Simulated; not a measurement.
# λ, α²F and ρ(T) of Cu (Fm-3m), part 2 of 3

The plan: relax Cu (Fm-3m), check its phonons, and, if the lattice is stable, compute its Eliashberg function and ρ(T).

DFT PBE, scalar-relativistic, plane waves, PAW; PAW set soft_1.

So far. Step 2 (Relaxation): The largest force is now zero by symmetry and the largest stress component 0.011 GPa, small enough for phonons. The relaxed cell has a = 3.629 Å (conventional setting).

**3. Resistivity: q 3×3×3, k 12×12×12, scattering 16×16×16**

Phonons, couplings and the Boltzmann equation in one run.

Contents of input.yaml:

```yaml
crystal:
  lattice:
    - [0.0, 1.8145812382, 1.8145812382]
    - [1.8145812382, 0.0, 1.8145812382]
    - [1.8145812382, 1.8145812382, 0.0]
  atoms:
    - { symbol: Cu, position: [0.0, 0.0, 0.0] }
kpoints:
  mp_grid: { grid: [12, 12, 12] }
hamiltonian:
  xc: pbe
  pseudopotentials: { kind: paw, paw: { folder: soft_1 } }
scf:
  occupations: { method: methfessel_paxton, width: 0.2 }
output:
  eigenvalues: true
phonons:
  method: dfpt
  qmesh: [3, 3, 3]
  temperatures: { t_max: 1000, t_step: 50 }
  qpath:
    path:
      - [[0.0, 0.0, 0.0], [0.5, 0.0, 0.5], [0.625, 0.25, 0.625]]
      - [[0.375, 0.375, 0.75], [0.0, 0.0, 0.0], [0.5, 0.5, 0.5], [0.5, 0.25, 0.75], [0.5, 0.0, 0.5]]
    npoints: 6
  electrical_resistivity:
    mesh: [16, 16, 16]
    temperatures: [20.0, 50.0, 80.0, 100.0, 150.0, 200.0, 273.0, 300.0, 400.0, 500.0, 600.0, 800.0]
  superconductivity: { mesh: [16, 16, 16] }
```

The run is started by

```bash
$ dft run input.yaml --threads 16 --pin off --max-ram 92160MiB --backend cuda --events-out ev --progress --plain --runs-dir out --max-vram 78GiB
```

Numbers of over 12 decimals in the logs are rounded to 6 here.

Log:

```text
[...]
Crystal: 1 atoms, lattice volume = 11.950 Å³
Basis set: ecut = 420 eV, 259 PW (Γ), exchange–correlation on 36×36×36 points (8 copies of the dense FFT grid, shifted against one another)
Bands: 14, of which v1, the nominal top of the filled ones, is band 10 counted from 1 (9 counted from 0)
Symmetry: 48 space group operations
k-points: 72 of 1728
[...]
SCF iter   1: F=—  HF=-6626.085481 eV  |F-HF|=—  |Δ(HF+E_count)|=         —  Δρ=2.65e-1  dr2=5.04e0  ethr=3.10e-3  ⟨swp⟩=4.2  Hψ=4579  notcnv=0
[...]
SCF iter   2: F=—  HF=-6625.195324 eV  |F-HF|=—  |Δ(HF+E_count)|=   8.90e-1  S|Δr|=    0.00e0  Δρ=3.83e-2  dr2=1.32e-1  ethr=3.10e-3  ⟨swp⟩=2.8  Hψ=2478  notcnv=0
[...]
SCF iter   8: F=-6625.179508 eV  HF=-6625.179508 eV  |F-HF|=9.09e-13  |Δ(HF+E_count)|=  3.64e-12  S|Δr|=    0.00e0  Δρ=3.09e-8  dr2=8.22e-14  ethr=1.00e-12  ⟨swp⟩=5.0  Hψ=3883  notcnv=0
SCF 1 converged in 8 iterations: F = -6625.179508 eV  dr2 = 8.22e-14
[...]
NSCF: frozen V_eff on 72 k-points, pencils in batches of 32, up to order 56
[...]
NSCF: frozen V_eff on 72 k-points
[...]
DFPT response loops at q = (0, 0, 0) (fractional): preconditioner auto → Kerker (q_TF=auto, 2.948 Å⁻¹) (partly filled bands, converged f_vac=0.000); β = 1.00, the filter's whole step (`scf.mixing.beta` (0.50) is not read by the response loops under this deck's `scf.mixing.preconditioner`; to damp them name `kerker` or `kerker_dos`, under which they read `scf.mixing.beta`, and type it under 1.00, their step now; both keys bind the ground state too); Anderson in place of MSR1; while a model of the screening serves, it and β = 1 on shorter waves in the place of filter and β
[...]
SCF iter   1: F=—  HF=-6626.085481 eV  |F-HF|=—  |Δ(HF+E_count)|=         —  Δρ=2.65e-1  dr2=5.04e0  ethr=3.10e-3  ⟨swp⟩=4.2  Hψ=4579  notcnv=0
[...]
SCF iter   6: F=—  HF=-6625.179508 eV  |F-HF|=—  |Δ(HF+E_count)|=   1.52e-5  S|Δr|=    0.00e0  Δρ=2.88e-5  dr2=6.41e-8  ethr=3.79e-9  ⟨swp⟩=2.0  Hψ=1697  notcnv=0
[...]
SCF 2 converged in 8 iterations: F = -6625.179508 eV  dr2 = 8.92e-14
[...]
SCF converged after 8 iterations
[...]
Hall coefficient in a weak field at 50 K (a third of the trace): -4.827e-11 m³/C (as a tensor it moves by 0.6 % between the two finest meshes); by each state's relaxation time: -4.588e-11 m³/C; by a constant relaxation time: -4.752e-11 m³/C
  mean free path at 80 K (of a tensor a third of its trace): 318 nm by what each carries, 271 by the Fermi surface alone
[...]
the resistivity times a path that all electrons share, by the Fermi surface of the deck's mesh alone (a third of the trace): 6.799e-16 Ω·m²
  not converged in the mesh (λ; λ_tr; the resistivity at 20 K by 3.65 %; the resistivity at 50 K by 5.17 %; the resistivity at 80 K by 4.80 %; the resistivity at 100 K by 4.47 %; the resistivity at 150 K by 4.02 %; the resistivity at 200 K by 3.83 %; the resistivity at 273 K by 3.68 %; the resistivity at 300 K by 3.65 %; the resistivity at 400 K by 3.53 %; the resistivity at 500 K by 3.42 %; the resistivity at 600 K  [...]
  vibrations of 27 cells: unjudged by the run; compare a larger repeat
  the changes of the potential over all sites missed a rigid shift's by 0.00 % (the site terms' by 0.00 %)
  at the force constants' own smearing the fine mesh and the k-points of their solves give squared frequencies that differ by 2.0 % of the larger at the most, at (0, 0, 0.3333)
--- Superconductivity: potentials and phonons of a 3×3×3 supercell ---
           mesh         λ    ħω_log (meV)  μ* declared at (meV)
       16×16×16    0.1235          18.031               19.884
          8×8×8    0.1285          17.982               19.731
          4×4×4    0.1502          17.489               19.400
  λ by the species' shares of the modes' patterns: Cu 0.1235
  with the Fermi level up to 30.1 meV (the hardest mode) off, states and modes as they are: density of states 0.1542 to 0.1558 /eV of one spin and cell, λ 0.1224 to 0.1246
  transition temperature on the deck's mesh (K), isotropic and anisotropic, restricted to the Fermi surface (FSR) and over the full bandwidth (FBW), and the last with the density of states resolved in a narrower window:
        μ*   McMillan   Allen–Dynes      iso. FSR      iso. FBW    aniso. FSR    aniso. FBW  narrow window
      0.08      0.000         0.000    none_found    none_found    none_found    none_found     none_found
      0.10      0.000         0.000    none_found    none_found    none_found    none_found     none_found
      0.12          -             -    none_found    none_found    none_found    none_found     none_found
      0.13          -             -    none_found    none_found    none_found    none_found     none_found
      0.14          -             -    none_found    none_found    none_found    none_found     none_found
      0.16          -             -    none_found    none_found    none_found    none_found     none_found
      0.20          -             -    none_found    none_found    none_found    none_found     none_found
  none_found: no transition down to 0.1 K
  isotope coefficients −∂ln Tc/∂ln M under μ* = 0.13, the force constants as they are, of the isotropic transitions restricted to the Fermi surface and over the full bandwidth: Cu - and -
  not converged in the mesh (λ): between neighbouring meshes, the two finest first, λ moves by 4.05 % and 16.93 % and the anisotropic transition temperature over the full bandwidth at μ* = 0.13 by nothing (neither mesh has one) and nothing (neither mesh has one); converged means that the two finest part by at most 2.00 % and 5.00 %
  vibrations of 27 cells: unjudged by the run; compare a larger repeat
[...]
```

Wall time 9 s (1 × NVIDIA GB200 with 16 threads of Arm Neoverse V2, shared host); peak memory 2.5 GiB.

Numbers from this step:

```yaml
zero_point_energy: 0.03001 eV/cell
share_of_imaginary_modes_in_the_plain_interpolation_between_solved_wavevectors: 0
highest_frequency_solved_or_plainly_interpolated: 244.2 cm⁻¹
debye_temperature_second_moment: 312 K
resistivity_at_300_k: 1.829 μΩ cm
coupling_constant_lambda: 0.1235
density_of_states_at_the_fermi_level: 0.1549 states/eV a spin and cell
log_mean_phonon_energy_omega_log: 18.03 meV
transport_coupling_constant_lambda_tr: 0.1321, 0.1321, 0.1321 (xx, yy, zz)
drude_plasma_energy: 8.842, 8.842, 8.842 eV (xx, yy, zz)
resistivity_times_mean_free_path: 6.799, 6.799, 6.799 × 10⁻¹⁶ Ω m² (xx, yy, zz)
second_moment_phonon_energy_omega: 19.88 meV
coupling_lambda_by_branch: 0.0456, 0.0463, 0.0316 (branches by rank of frequency)
```

Some points of the scattering mesh along the symmetry lines, up to three branches each (those of largest λ), at most 39 rows; the frequencies are those of the scattering step, which can differ from the solved and plainly interpolated ones; single rows converge slowly. Mode couplings:

| q1 | q2 | q3 | branch | ħω (meV) | λ_q | half width (meV) |
| --- | --- | --- | --- | --- | --- | --- |
| 0.0625 | 0 | 0.0625 | 1 | 4.54 | 0.107 | 0.00107 |
| 0.0625 | 0 | 0.0625 | 2 | 4.54 | 0.107 | 0.00107 |
| 0.0625 | 0 | 0.0625 | 3 | 6.17 | 0.151 | 0.00279 |
| 0.1875 | 0 | 0.1875 | 1 | 12.38 | 0.0509 | 0.0038 |
| 0.1875 | 0 | 0.1875 | 2 | 12.38 | 0.0509 | 0.0038 |
| 0.1875 | 0 | 0.1875 | 3 | 17.41 | 0.0603 | 0.0089 |
| 0.25 | 0 | 0.25 | 1 | 15.29 | 0.0488 | 0.00555 |
| 0.25 | 0 | 0.25 | 2 | 15.29 | 0.0488 | 0.00555 |
| 0.25 | 0 | 0.25 | 3 | 22.07 | 0.0361 | 0.00855 |
| 0.375 | 0 | 0.375 | 1 | 19.02 | 0.05 | 0.0088 |
| 0.375 | 0 | 0.375 | 2 | 19.02 | 0.05 | 0.0088 |
| 0.375 | 0 | 0.375 | 3 | 27.69 | 0.0194 | 0.00726 |
| 0.5 | 0 | 0.5 | 1 | 20.2 | 0.0511 | 0.0102 |
| 0.5 | 0 | 0.5 | 2 | 20.2 | 0.0511 | 0.0102 |
| 0.5 | 0 | 0.5 | 3 | 28.91 | 0.0189 | 0.00767 |
| 0.5625 | 0.125 | 0.5625 | 1 | 19.8 | 0.0551 | 0.0105 |
| 0.5625 | 0.125 | 0.5625 | 2 | 21.17 | 0.0658 | 0.0143 |
| 0.5625 | 0.125 | 0.5625 | 3 | 28.35 | 0.022 | 0.0086 |
| 0.375 | 0.375 | 0.75 | 1 | 18.49 | 0.0679 | 0.0113 |
| 0.375 | 0.375 | 0.75 | 2 | 23.61 | 0.113 | 0.0307 |
| 0.375 | 0.375 | 0.75 | 3 | 26.63 | 0.0342 | 0.0118 |
| 0.3125 | 0.3125 | 0.625 | 1 | 16.64 | 0.0638 | 0.0086 |
| 0.3125 | 0.3125 | 0.625 | 2 | 24.13 | 0.0362 | 0.0103 |
| 0.3125 | 0.3125 | 0.625 | 3 | 25.9 | 0.0708 | 0.0231 |
| 0.1875 | 0.1875 | 0.375 | 1 | 10.46 | 0.0282 | 0.0015 |
| 0.1875 | 0.1875 | 0.375 | 2 | 17.11 | 0.0114 | 0.00163 |
| 0.1875 | 0.1875 | 0.375 | 3 | 23.59 | 0.0355 | 0.0096 |
| 0.0625 | 0.0625 | 0.125 | 1 | 3.18 | 0.0668 | 3.28e-4 |
| 0.0625 | 0.0625 | 0.125 | 2 | 6.45 | 0.0565 | 0.00114 |
| 0.0625 | 0.0625 | 0.125 | 3 | 10.1 | 0.0802 | 0.00398 |
| 0.0625 | 0.0625 | 0.0625 | 1 | 2.75 | 0.141 | 5.19e-4 |
| 0.0625 | 0.0625 | 0.0625 | 2 | 2.75 | 0.141 | 5.19e-4 |
| 0.0625 | 0.0625 | 0.0625 | 3 | 6.64 | 0.128 | 0.00275 |
| 0.1875 | 0.1875 | 0.1875 | 1 | 7.76 | 0.0625 | 0.00183 |
| 0.1875 | 0.1875 | 0.1875 | 2 | 7.76 | 0.0625 | 0.00183 |
| 0.1875 | 0.1875 | 0.1875 | 3 | 18.06 | 0.0422 | 0.00669 |
| 0.3125 | 0.3125 | 0.3125 | 1 | 11.59 | 0.0651 | 0.00426 |
| 0.3125 | 0.3125 | 0.3125 | 2 | 11.59 | 0.0651 | 0.00426 |
| 0.3125 | 0.3125 | 0.3125 | 3 | 25.65 | 0.028 | 0.00896 |

By its own test the run is not converged in the mesh. λ = 0.123 and 1.83 μΩ cm at 300 K.

**4. Coupling and resistivity: q 4×4×4, k 12×12×12, scattering 20×20×20**

The next rung changes the q mesh, which sets the reach of the force constants and couplings; the scattering mesh, which samples the Fermi surface.

Edit input.yaml of step 3 so:

```diff
@@ -18,3 +18,3 @@
   method: dfpt
-  qmesh: [3, 3, 3]
+  qmesh: [4, 4, 4]
   temperatures: { t_max: 1000, t_step: 50 }
@@ -26,4 +26,4 @@
   electrical_resistivity:
-    mesh: [16, 16, 16]
+    mesh: [20, 20, 20]
     temperatures: [20.0, 50.0, 80.0, 100.0, 150.0, 200.0, 273.0, 300.0, 400.0, 500.0, 600.0, 800.0]
-  superconductivity: { mesh: [16, 16, 16] }
+  superconductivity: { mesh: [20, 20, 20] }
```

Log:

```text
[...]
Crystal: 1 atoms, lattice volume = 11.950 Å³
Basis set: ecut = 420 eV, 259 PW (Γ), exchange–correlation on 36×36×36 points (8 copies of the dense FFT grid, shifted against one another)
Bands: 14, of which v1, the nominal top of the filled ones, is band 10 counted from 1 (9 counted from 0)
Symmetry: 48 space group operations
k-points: 72 of 1728
[...]
0.20          -             -    none_found    none_found    none_found    none_found     none_found
  none_found: no transition down to 0.1 K
[...]
converged in the mesh: between neighbouring meshes, the two finest first, λ moves by 1.01 % and 3.39 % and the anisotropic transition temperature over the full bandwidth at μ* = 0.13 by nothing (neither mesh has one) and nothing (neither mesh has one); converged means that the two finest part by at most 2.00 % and 5.00 %
  vibrations of 64 cells: unjudged by the run; compare a larger repeat
[...]
[key lines of the parts left out:]
SCF converged after 8 iterations
```

Elapsed: 15 s, on 1 × NVIDIA GB200 with 16 threads; peak memory 3.1 GiB.

This step gave:

- zero-point energy: 0.02997 eV/cell
- resistivity at 300 K: 1.832 μΩ cm
- coupling constant λ: 0.1244
- density of states at the Fermi level: 0.1548 states/eV a spin and cell
- log mean phonon energy ħω_log: 17.95 meV
- transport coupling constant λ_tr: 0.1312, 0.1312, 0.1312 (xx, yy, zz)
- Drude plasma energy: 8.852, 8.852, 8.852 eV (xx, yy, zz)
- resistivity times mean free path: 6.782, 6.782, 6.782 × 10⁻¹⁶ Ω m² (xx, yy, zz)
- second-moment phonon energy ħω₂: 19.87 meV
- coupling λ by branch: 0.0456, 0.0476, 0.0312 (branches by rank of frequency)

Some points of the scattering mesh along the symmetry lines, up to three branches each (those of largest λ), at most 39 rows; the frequencies are those of the scattering step, which can differ from the solved and plainly interpolated ones; single rows converge slowly. Mode couplings:

| q1 | q2 | q3 | branch | ħω (meV) | λ_q | half width (meV) |
| --- | --- | --- | --- | --- | --- | --- |
| 0.05 | 0 | 0.05 | 1 | 3.54 | 0.152 | 9.29e-4 |
| 0.05 | 0 | 0.05 | 2 | 3.54 | 0.152 | 9.29e-4 |
| 0.05 | 0 | 0.05 | 3 | 4.89 | 0.13 | 0.00152 |
| 0.15 | 0 | 0.15 | 1 | 9.94 | 0.0576 | 0.00277 |
| 0.15 | 0 | 0.15 | 2 | 9.94 | 0.0576 | 0.00277 |
| 0.15 | 0 | 0.15 | 3 | 14.23 | 0.0732 | 0.00721 |
| 0.25 | 0 | 0.25 | 1 | 14.89 | 0.0492 | 0.0053 |
| 0.25 | 0 | 0.25 | 2 | 14.89 | 0.0492 | 0.0053 |
| 0.25 | 0 | 0.25 | 3 | 22.08 | 0.0426 | 0.0101 |
| 0.35 | 0 | 0.35 | 1 | 18.42 | 0.0501 | 0.00827 |
| 0.35 | 0 | 0.35 | 2 | 18.42 | 0.0501 | 0.00827 |
| 0.35 | 0 | 0.35 | 3 | 27.15 | 0.0209 | 0.00749 |
| 0.45 | 0 | 0.45 | 1 | 20.45 | 0.0512 | 0.0104 |
| 0.45 | 0 | 0.45 | 2 | 20.45 | 0.0512 | 0.0104 |
| 0.45 | 0 | 0.45 | 3 | 29.22 | 0.0198 | 0.00822 |
| 0.55 | 0.1 | 0.55 | 1 | 20.41 | 0.0527 | 0.0107 |
| 0.55 | 0.1 | 0.55 | 2 | 21.24 | 0.0625 | 0.0137 |
| 0.55 | 0.1 | 0.55 | 3 | 29.04 | 0.0196 | 0.00804 |
| 0.35 | 0.35 | 0.7 | 1 | 18.02 | 0.0757 | 0.012 |
| 0.35 | 0.35 | 0.7 | 2 | 24.85 | 0.1 | 0.03 |
| 0.35 | 0.35 | 0.7 | 3 | 25.79 | 0.0343 | 0.0111 |
| 0.25 | 0.25 | 0.5 | 1 | 14.08 | 0.0449 | 0.00432 |
| 0.25 | 0.25 | 0.5 | 2 | 20.49 | 0.0371 | 0.00757 |
| 0.25 | 0.25 | 0.5 | 3 | 26.15 | 0.0451 | 0.015 |
| 0.15 | 0.15 | 0.3 | 1 | 8.28 | 0.0117 | 3.91e-4 |
| 0.15 | 0.15 | 0.3 | 2 | 14 | 0.00615 | 5.86e-4 |
| 0.15 | 0.15 | 0.3 | 3 | 20.57 | 0.0395 | 0.00813 |
| 0.05 | 0.05 | 0.1 | 1 | 2.52 | 0.0804 | 2.48e-4 |
| 0.05 | 0.05 | 0.1 | 2 | 5.03 | 0.0861 | 0.00106 |
| 0.05 | 0.05 | 0.1 | 3 | 8.04 | 0.0746 | 0.00235 |
| 0.1 | 0.1 | 0.1 | 1 | 4.28 | 0.0942 | 8.39e-4 |
| 0.1 | 0.1 | 0.1 | 2 | 4.28 | 0.0942 | 8.39e-4 |
| 0.1 | 0.1 | 0.1 | 3 | 10.25 | 0.0538 | 0.00275 |
| 0.2 | 0.2 | 0.2 | 1 | 8.14 | 0.0664 | 0.00214 |
| 0.2 | 0.2 | 0.2 | 2 | 8.14 | 0.0664 | 0.00214 |
| 0.2 | 0.2 | 0.2 | 3 | 18.78 | 0.0318 | 0.00546 |
| 0.3 | 0.3 | 0.3 | 1 | 11.29 | 0.0654 | 0.00405 |
| 0.3 | 0.3 | 0.3 | 2 | 11.29 | 0.0654 | 0.00405 |
| 0.3 | 0.3 | 0.3 | 3 | 24.94 | 0.0265 | 0.00801 |

By its own test the run is not converged in the mesh. λ = 0.124 and 1.83 μΩ cm at 300 K, against 0.123 and 1.83 in the run with q 3×3×3, k 12×12×12, scattering 16×16×16 (+0.7 % and +0.2 %).

**5. Electron–phonon run: q 6×6×6, k 18×18×18, scattering 24×24×24**

The next rung changes the q mesh, which sets the reach of the force constants and couplings; the k mesh of the density and its response; the scattering mesh, which samples the Fermi surface.

input.yaml, the sections that differ from step 4:

```yaml
kpoints:
  mp_grid: { grid: [18, 18, 18] }
phonons:
  method: dfpt
  qmesh: [6, 6, 6]
  temperatures: { t_max: 1000, t_step: 50 }
  qpath:
    path:
      - [[0.0, 0.0, 0.0], [0.5, 0.0, 0.5], [0.625, 0.25, 0.625]]
      - [[0.375, 0.375, 0.75], [0.0, 0.0, 0.0], [0.5, 0.5, 0.5], [0.5, 0.25, 0.75], [0.5, 0.0, 0.5]]
    npoints: 6
  electrical_resistivity:
    mesh: [24, 24, 24]
    temperatures: [20.0, 50.0, 80.0, 100.0, 150.0, 200.0, 273.0, 300.0, 400.0, 500.0, 600.0, 800.0]
  superconductivity: { mesh: [24, 24, 24] }
# crystal, hamiltonian, scf, output: as in step 4
```

Log:

```text
[...]
Crystal: 1 atoms, lattice volume = 11.950 Å³
Basis set: ecut = 420 eV, 259 PW (Γ), exchange–correlation on 36×36×36 points (8 copies of the dense FFT grid, shifted against one another)
Bands: 14, of which v1, the nominal top of the filled ones, is band 10 counted from 1 (9 counted from 0)
Symmetry: 48 space group operations
k-points: 195 of 5832
[...]
0.13          -             -    none_found    none_found    none_found    none_found     none_found
      0.14          -             -    none_found    none_found    none_found    none_found     none_found
      0.16          -             -    none_found    none_found    none_found    none_found     none_found
      0.20          -             -    none_found    none_found    none_found    none_found     none_found
  none_found: no transition down to 0.1 K
[...]
vibrations of 216 cells: unjudged by the run; compare a larger repeat
[...]
[key lines of the parts left out:]
SCF converged after 8 iterations
```

Run time: 39 s. Hardware: 1 × NVIDIA GB200 with 16 threads; peak memory 4.3 GiB.

This step gave:

- zero-point energy: 0.02998 eV/cell
- highest frequency, solved or plainly interpolated: 241.6 cm⁻¹
- resistivity at 300 K: 1.824 μΩ cm
- coupling constant λ: 0.1265
- density of states at the Fermi level: 0.1535 states/eV a spin and cell
- log mean phonon energy ħω_log: 17.91 meV
- transport coupling constant λ_tr: 0.1306, 0.1306, 0.1306 (xx, yy, zz)
- Drude plasma energy: 8.882, 8.882, 8.882 eV (xx, yy, zz)
- resistivity times mean free path: 6.773, 6.773, 6.773 × 10⁻¹⁶ Ω m² (xx, yy, zz)
- coupling λ by branch: 0.0455, 0.0478, 0.0332 (branches by rank of frequency)

Resistivity, by row:

| T (K) | ρ_xx (μΩ cm) | ρ_yy | ρ_zz | ρ by Ziman's lowest order, mean | ρ by relaxation times, mean | within 2 % of the coarser mesh |
| --- | --- | --- | --- | --- | --- | --- |
| 20 | 8.48e-4 | 8.48e-4 | 8.48e-4 | 0.002217 | 0.00166 | yes |
| 50 | 0.06139 | 0.06139 | 0.06139 | 0.0989 | 0.06356 | yes |
| 80 | 0.2509 | 0.2509 | 0.2509 | 0.3059 | 0.2398 | yes |
| 100 | 0.404 | 0.404 | 0.404 | 0.4592 | 0.3856 | yes |
| 150 | 0.7835 | 0.7835 | 0.7835 | 0.8396 | 0.7568 | yes |
| 200 | 1.142 | 1.142 | 1.142 | 1.206 | 1.111 | yes |
| 273 | 1.643 | 1.643 | 1.643 | 1.724 | 1.605 | yes |
| 300 | 1.824 | 1.824 | 1.824 | 1.913 | 1.784 | yes |
| 400 | 2.485 | 2.485 | 2.485 | 2.603 | 2.435 | yes |
| 500 | 3.138 | 3.138 | 3.138 | 3.287 | 3.077 | yes |
| 600 | 3.786 | 3.786 | 3.786 | 3.968 | 3.715 | yes |
| 800 | 5.075 | 5.075 | 5.075 | 5.329 | 4.984 | yes |

By its own test the run is not converged in the mesh. λ = 0.127 and 1.82 μΩ cm at 300 K, against 0.124 and 1.83 in the run with q 4×4×4, k 12×12×12, scattering 20×20×20 (+1.7 % and -0.4 %).

[end of part 2 of 3]

[Logs are printed without paths, hosts, clocks, repeated set-up lines and the standing remarks that a program may print on its own settings, such as how far it seeks lower states.]

[Hosts, paths, dates, database ids (printed as entryN), source tags and the programs' standing remarks are cut or masked in the printed files.]
